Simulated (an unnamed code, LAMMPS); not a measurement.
# Gaps and forces of liquid aqueous KCl at 298 K (187 atoms) up the ladder of functionals, part 2 of 2

Aim: see how levels and forces of liquid aqueous KCl at 298 K (187 atoms) change from semilocal to hybrid functionals, and at what cost.

unnamed code; Kohn-Sham DFT, PBE, PAW (set soft_2), plane waves.

The cell: 59 O, 118 H, 5 K and 5 Cl. The network of contacts between molecules at the start is that of the classical potential that made the cell. The functional has no dispersion term. Only the Γ point is sampled, in a cell whose shortest periodic width is 13 Å.

So far. Step 9 (Functional B3LYP): Forces differ from the reference by 317 meV/Å r.m.s., 58 % of their size; the pressure by -1.3 GPa and the gap by +2.0 eV. Step 10 (Other settings): Forces differ from the reference by 25 meV/Å r.m.s., 4.5 % of their size; the pressure by -0.16 GPa and the gap by -0.022 eV.

## (12) The reference in detail (continued)

Electrostatic potential energy in the bc plane at fractional x = 0.303, with atoms of O and H and Cl within 0.2 Å of it. With pseudopotentials it is smooth inside the atoms' cores, unlike the true potential.

Ten even steps from '0' (-36 eV) to '9' (6 eV), each cell a mean:
```
999999999999999999763004899999999999
999999988899999999999889999999999999
999999654268999999999999999999857899
999999775369999999999999999999614899
999999999999999998889999999999988999
999999999999999986102899999999999999
999999999999999996001799999999999999
999999999999999998404899999999999999
999999999997789999626999999999999999
999999999874355899888899999877899999
999999998888732788632379988621599999
999999999999988898200038988865589999
999999999999998888510169999987479999
999999999997443158877799999999899999
999999999982001478999999999999998789
899999999996237999998899999999985346
898436999999999999998889999999998612
996003899999999999999876799999999988
998647999999999999999972589999999999
999878999999999999999998899999889999
999999999999889999999999999985148999
999999999998516999999999999997568889
999999999999768999888766799999999999
999999999999999998411002799999999999
```
Columns run along b (12.7 Å; values clipped at the 3rd and 97th percentile), rows up along c (12.7 Å). Atoms in or near the plane, at fractional coordinates: O at (0.35, 0.38), H at (0.42, 0.42), H at (0.84, 0.13), H at (0.25, 0.87), H at (0.87, 0.86), H at (0.38, 0.57), H at (0.96, 0.32), O at (0.60, 0.99), H at (0.53, 0.01), O at (0.53, 0.74), H at (0.53, 0.66), Cl at (0.56, 0.51).

Mean Löwdin charges: Cl -0.52, H +0.38, K +0.84, O -0.70 e (they miss 0.99 % of the electrons, so they add up to more than the cell's charge). The largest share in the top eV of filled states is O p (90 % of the projected weight), and in the lowest eV of empty states H s (63 % of the projected weight).

## (13) Local order

These statistics describe the geometry on which the runs were made.

Density 1.17 g/cm³, 10.89 Å³ an atom.

g(r), total and by pair (bins of 0.2 Å):

```csv
r (Å),total,H-H,H-O,H-Cl,H-K,O-O,O-Cl
0.90,2.92,0.00,7.35,0.00,0.00,0.00,0.00
1.10,2.56,0.00,6.40,0.00,0.00,0.00,0.00
1.30,0.00,0.00,0.00,0.00,0.00,0.00,0.00
1.50,0.04,0.00,0.09,0.00,0.00,0.00,0.00
1.70,1.48,2.68,1.04,0.00,0.00,0.00,0.00
1.90,0.54,0.35,0.92,1.05,0.00,0.00,0.00
2.10,0.42,0.57,0.24,2.79,0.00,0.00,0.00
2.30,0.68,1.15,0.26,3.43,0.00,0.00,0.00
2.50,0.76,1.53,0.17,0.88,0.22,0.21,0.00
2.70,0.82,0.75,0.55,0.38,0.36,1.92,0.00
2.90,0.98,0.77,0.85,0.16,1.29,2.03,1.24
3.10,1.03,0.77,1.25,0.00,2.29,0.92,3.40
3.30,1.16,0.86,1.42,0.77,2.02,0.93,2.81
3.50,1.12,0.99,1.27,1.25,1.92,0.95,0.92
3.70,1.21,1.22,1.20,1.92,1.20,1.33,0.61
3.90,1.06,1.14,1.08,1.18,0.82,1.02,0.17
4.10,1.04,1.05,1.01,1.14,0.81,1.24,0.65
4.30,1.04,1.05,1.09,0.67,0.81,1.10,0.45
4.50,1.05,1.15,0.99,1.14,0.41,0.87,2.20
4.70,0.95,0.95,0.94,1.18,0.68,1.01,0.86
4.90,0.89,0.98,0.75,0.80,1.50,0.77,1.58
5.10,1.04,0.93,1.06,1.32,1.21,1.04,1.58
5.30,0.95,0.88,1.01,1.26,1.07,1.01,0.79
5.50,0.98,1.04,0.98,0.91,1.14,0.75,0.91
5.70,0.89,0.88,0.91,0.97,0.97,0.80,0.94
5.90,0.97,0.91,1.01,0.79,1.15,1.06,0.64
6.10,0.96,1.02,0.91,0.71,0.93,1.14,1.04
```

Bonds by pair of elements; cutoffs follow the first minimum of g(r), held within bounds set by covalent radii, and pairs that aren't listed don't count as bonded:

```csv
pair A-B,cutoff (Å),bonds,mean length (Å),spread (Å),shortest (Å),B about A,A about B
H-O,1.21,118,1,0,1,1,2
O-K,3.18,29,2.76,0.137,2.52,0.492,5.8
Cl-K,3.57,3,3.40,0.135,3.21,0.6,0.6
```

How many atoms have how many bonded neighbours:

```csv
element,mean,0,1,2,3,4,6,7
Cl,0.6,2,3,0,0,0,0,0
H,1,0,118,0,0,0,0,0
K,6.4,0,0,0,0,0,3,2
O,2.49,0,0,34,21,4,0,0
```

Hydrogen bonds between water molecules (O–O under 3.5 Å, H–O···O angle under 30°):

```csv
hydrogen bonds to other water,molecules
0,3
1,6
2,25
3,14
4,9
5,2
```

First shells of the ions:

```csv
ion,count,shell,mean number
K,5,water O within 3.6 A,6.4
```

With the cutoffs above, 60 % of Cl atoms have 1, all H atoms have 1, 60 % of K atoms have 6 and 58 % of O atoms have 2 bonded neighbours. The 59 water molecules hold 2.44 hydrogen bonds each to other water on average, with a mean O–O distance of 2.85 Å. Ion shells in this frame: K 6.4 (water O within 3.6 Å).

Local excerpt of 13 atoms (numbers count through the whole input) about H174, which bears the longest force; x, y, z are measured from there.

```csv
atom,x,y,z,distance (Å),bonds,Löwdin charge (e),Fx,Fy,Fz (eV/Å)
H174,0.00,0.00,0.00,0.00,1,0.37,-1.31,-0.64,-1.03
O172,-0.97,-0.12,-0.20,1.00,3,-0.77,-0.23,0.82,0.96
O157,1.61,0.03,-0.09,1.61,2,-0.68,0.71,0.88,0.53
H173,-1.08,-0.70,-1.01,1.63,1,0.37,0.52,0.00,0.73
H158,1.38,0.84,0.45,1.67,1,0.38,0.70,-0.40,-0.45
H146,1.68,-1.71,0.23,2.41,1,0.38,-0.17,-0.61,0.65
H159,2.53,0.14,-0.47,2.58,1,0.40,-0.47,-0.19,-0.05
H177,-1.79,1.84,-1.11,2.80,1,0.42,0.32,-0.75,-1.05
O103,0.75,2.50,1.12,2.84,2,-0.69,-0.40,-0.07,0.46
O121,-1.05,-1.81,-2.09,2.96,3,-0.67,-0.05,-0.56,-1.07
H104,0.01,2.75,1.74,3.26,1,0.38,0.38,0.03,-0.92
O145,1.80,-2.69,0.42,3.26,3,-0.78,0.21,-0.08,-0.12
H176,-1.79,1.05,-2.54,3.28,1,0.40,-0.29,0.78,1.16
```

The column of bonds counts only the pairs H-O within 1.21 Å, O-K within 3.18 Å, Cl-K within 3.57 Å; other neighbours, such as metal atoms beside each other in a compound, aren't counted, and periodic images can show an atom twice.

## (14) Summary of results

```yaml
free_energy_per_atom: -259.2451 eV/atom
pressure: -1.233 GPa
r_m_s_force_component: 0.5489 eV/Å
spacing_of_highest_filled_and_lowest_empty_level: 3.716 eV
wall_time_of_the_8_dft_runs: 2.9 min
```

**Reading.** In order of size, the gap is 3.44 eV (LDA), 3.69 eV (PBEsol), 3.72 eV (PBE), 4.30 eV (r2SCAN), 5.51 eV (HSE06), 5.74 eV (B3LYP) and 6.29 eV (PBE0). Among the changes of functional, dispersion, potentials or spin set against this reference that can be judged, functional PBE0 moves the forces most, by 349 meV/Å r.m.s. (64 %). Left aside here: crystal.symmetry.detect = false and hamiltonian.pseudopotentials.kind = "nc" (25 meV/Å). The gap changes by +1.80 eV with HSE06.

Between filled and empty levels lie 3.72 eV (at Γ alone); a semilocal functional tends to put such gaps too low. In a disordered cell it changes from sample to sample and from frame to frame. With the cutoffs above, 60 % of Cl atoms have 1, all H atoms have 1, 60 % of K atoms have 6 and 58 % of O atoms have 2 bonded neighbours. The 59 water molecules hold 2.44 hydrogen bonds each to other water on average, with a mean O–O distance of 2.85 Å.

Caveats: The force components of 0.55 eV/Å r.m.s. reflect the temperature of the frame as well as the gap between the generating potential and DFT, above all in bond lengths inside molecules. The pressure of a single frame lacks the kinetic term.

Measured cost of this study's runs, whether or not they are used above (K5H118Cl5O59, 187 atoms), on shared hosts:

| program | run | level | k-mesh | cutoff | hardware | wall time |
| --- | --- | --- | --- | --- | --- | --- |
| unnamed code | SCF and DOS | PBE | 1×1×1 | 420 eV | 1 × NVIDIA H100 80GB HBM3 with 5 threads of AMD EPYC 7R13 (Zen 3) | 3 s |
| unnamed code | SCF and DOS | HSE06 | 1×1×1 | 420 eV | 1 × NVIDIA H100 80GB HBM3 with 5 threads of AMD EPYC 7R13 (Zen 3) | 45 s |
| unnamed code | SCF and DOS | r2SCAN | 1×1×1 | 500 eV | 1 × NVIDIA H100 80GB HBM3 with 5 threads of AMD EPYC 7R13 (Zen 3) | 7.2 s |
| unnamed code | SCF and DOS | LDA | 1×1×1 | 420 eV | 1 × NVIDIA H100 80GB HBM3 with 5 threads of AMD EPYC 7R13 (Zen 3) | 4.5 s |
| unnamed code | SCF and DOS | PBE0 | 1×1×1 | 420 eV | 1 × NVIDIA H100 80GB HBM3 with 5 threads of AMD EPYC 7R13 (Zen 3) | 52 s |
| unnamed code | SCF and DOS | PBEsol | 1×1×1 | 420 eV | 1 × NVIDIA H100 80GB HBM3 with 5 threads of AMD EPYC 7R13 (Zen 3) | 5.8 s |
| unnamed code | SCF and DOS | B3LYP | 1×1×1 | 420 eV | 1 × NVIDIA H100 80GB HBM3 with 5 threads of AMD EPYC 7R13 (Zen 3) | 51 s |
| unnamed code | SCF and DOS | PBE | 1×1×1 | 1240 eV | 1 × NVIDIA H100 80GB HBM3 with 5 threads of AMD EPYC 7R13 (Zen 3) | 7.4 s |

[Logs are printed without paths, hosts, clocks, repeated set-up lines and the standing remarks that a program may print on its own settings, such as how far it seeks lower states.]

[Hosts, paths, dates, database ids (printed as entryN), source tags and the programs' standing remarks are cut or masked in the printed files.]
